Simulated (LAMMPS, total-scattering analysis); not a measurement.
# Bridging oxygens and Qⁿ classes in a 60 SiO₂ – 16 SnO₂ – 24 BaO glass, counted from the composition

I have a simulated melt-quenched glass of 60 SiO₂ – 16 SnO₂ – 24 BaO (mol %). Before I use it for anything that depends on the network, such as stiffness or flow, I want to know whether its connectivity makes sense. Counting bonds should tell me how many oxygens can link two SiO₄ tetrahedra, and roughly how the links are shared out.

## The bond count

I take every Si as bonded to four oxygens, which is safe for a silicate at ordinary pressure. Sn and Ba are treated as modifiers: they supply oxygen but are not part of the network. For Sn this is a doubtful choice, and I return to it at the end.

With T network formers there are 4T Si–O bonds. If each oxygen touches either two formers (bridging, BO) or one (non-bridging, NBO), then

N_BO + N_NBO = N_O

2N_BO + N_NBO = 4T

Twice the first line less the second gives

N_NBO = 2N_O − 4T

Each non-bridging oxygen takes up one tetrahedron corner, so the mean number of bridges a tetrahedron is

n̄ = 4 − N_NBO/T

| quantity | symbol | value | unit | origin |
| --- | --- | --- | --- | --- |
| atoms of Si in the cell | N_Si | 131 | – | from the composition of the simulated cell |
| atoms of O in the cell | N_O | 383 | – | from the composition of the simulated cell |
| share of free oxygens | f_0 | 6.5 | % | computed [1] |
| share of oxygens with three formers | f_3 | 0 | % | computed [1] |

[1] Computed: LAMMPS, classical molecular dynamics, Morse and Coulomb pair potential with partial charges (Pedone and co-workers, 2006).

The two atom counts are all that the estimate needs. The shares f₀ and f₃ come from the simulation and enter only in the later correction.

With T = N_Si = 131:

N_NBO = 2 × 383 − 4 × 131 = 242

N_BO = 383 − 242 = 141

f_NBO = 100 × 242/383 = 63.2 %

N_NBO/T = 242/131 = 1.85

n̄ = 4 − 1.85 = 2.15

The nominal recipe gives a quick check. Per 60 Si, the modifier oxides bring 2 × 16 + 24 = 56 oxygens, and each can break one bridge into two non-bridging ends. That makes 2 × 56/60 ≈ 1.9 a tetrahedron, as it should.

## Is such a network rigid?

An atom with r ≥ 2 bonds carries r/2 stretching and 2r − 3 angular constraints: 7 for Si and 2 for a bridging oxygen. A non-bridging oxygen has no angle of its own and carries ½. Averaged over Si and O,

n_c = (7 × 131 + 2 × 141 + 242/2)/(131 + 383) = 2.57

This is below the threshold of three constraints an atom, so the silicate network alone is floppy. The count takes all angular constraints as intact, which favours rigidity, but omits those of the modifier ions, which works the other way.

## Spreading the bridges over the tetrahedra

I try two limits. In the first, each corner bridges independently with probability

p = n̄/4 = 2.15/4 = 0.537

(cut to three figures). A Q³ tetrahedron has one non-bridging corner, which can be any of four:

Q³(random) = 100 × 4 × 0.537³ × (1 − 0.537) = 28.7 %

In the second limit the non-bridging oxygens avoid each other as far as they can. Only Q² and Q³ then occur, and the mean fixes their shares:

Q³(two-class) = 100 × (2.15 − 2) = 15.0 %

## What the simulated glass shows

The reference is classical molecular dynamics in LAMMPS, with the fitted Morse and Coulomb pair potential of Pedone and co-workers (2006). It is neither an electronic-structure calculation nor a measurement. Neighbours are counted out to the first minimum of each pair function.

Oxygens by number of formers bound, simulated glass (computed: LAMMPS, classical molecular dynamics, Morse and Coulomb pair potential with partial charges (Pedone and co-workers, 2006)):

| formers bound | share (%) |
| --- | --- |
| 0 | 6.50 |
| 1 | 50.0 |
| 2 | 43.5 |
| 3 or more | 0 |

Some oxygens touch no Si at all, a case my count left out. With N₀ free oxygens and N₃ oxygens on three formers, the same elimination gives

N₁ + 2N₀ − N₃ = 2N_O − 4T

Divided by N_O, this corrects the non-bridging share:

f₁′ = 63.2 − 2 × 6.5 + 0 = 50.2 %

Qⁿ classes over all tetrahedra, simulated glass (computed: LAMMPS, classical molecular dynamics, Morse and Coulomb pair potential with partial charges (Pedone and co-workers, 2006)):

| n | share (%) |
| --- | --- |
| 0 | 0.800 |
| 1 | 13.8 |
| 2 | 33.3 |
| 3 | 35.2 |
| 4 | 16.9 |

| quantity | this estimate | held against | unit | estimate less reference |
| --- | --- | --- | --- | --- |
| share of non-bridging oxygens | 63.2 | 50.0 (a) | % | +13.2 |
| the same with free oxygens and triclusters counted | 50.2 | 50.0 (a) | % | +0.20 |
| mean number of bridges | 2.15 | 2.54 (a) | – | −0.390 |
| share of Q3, random model | 28.7 | 35.2 (a) | % | −6.50 |
| share of Q3, two-class model | 15.0 | 35.2 (a) | % | −20.2 |

(a) Full calculation, as in [1].

The plain count puts the non-bridging share 13.2 percentage points too high. Free oxygens account for this: each one formed turns two non-bridging oxygens into one bridging and one free. The corrected figure agrees with the simulation to less than one oxygen atom in the cell. This is bookkeeping rather than prediction, because f₀ was read from the same run. What it does show is that the mean coordination of Si there is four.

The same free oxygens raise n̄ by 2N₀/T, or about 2 × 0.065 × 3 ≈ 0.4, which covers the miss of 0.39. At the simulated n̄ of 2.54 the network is still floppy. Per tetrahedron there are 9 + n̄/2 constraints on 5 − n̄/2 atoms, and the ratio reaches three only at n̄ = 3.

The Q³ shares have to be judged with this shift in mind. It raises p by about 0.1. The slope of the random share, 4p²(3 − 4p), falls from about 1 to 0.7 over that range, so Q³ gains eight or nine points and lands within a few points of the simulated 35.2 %. With 131 tetrahedra, counting scatter alone is roughly four points.

The two-class share gains 39 points and overshoots badly. That model also forbids Q¹ and Q⁴, which the simulation puts at 13.8 and 16.9 %. The simulated glass is therefore close to random. Quenching at simulation rates freezes in the disorder of a hot melt, so a slowly cooled glass may be more ordered.

So the simulation bears out the bond count once free oxygens are admitted, but composition alone underestimates the connectivity.

## The input that limits the accuracy

Against this simulation, the limit is the free-oxygen share, which the composition does not supply. Each percentage point of it lowers the non-bridging share by two points and raises n̄ by about 0.06.

For a real glass, the larger doubt is the role of Sn. Sn⁴⁺ binds oxygen strongly and acts in part as a former, yet an oxygen linking Sn to Si counts here as non-bridging. If each Sn held z network bonds, the right-hand side of the count would fall by z for every Sn. With 16 Sn to 60 Si, the non-bridging oxygens per Si would drop from about 1.9 to 0.8 for z = 4, and to 0.3 for z = 6. In the simulation nearly every Sn has five or six oxygen neighbours, so the lower figure is the nearer one there. The n̄ of 2.15 therefore describes Si–O–Si links only, and the full network may be much more tightly tied.

It is also uncertain that this glass can be made by ordinary cooling. SnO₂ dissolves sparingly in many silicate melts and may crystallise out, which a simulated quench gives it no time to do.

Measured cost of a run of the study that this comes from (LAMMPS, dynamics of 20865 steps in all, Ba53Si131Sn34O383, 601 atoms): 36 s on 1 thread of AMD EPYC 9B45 (Zen 5), shared host.
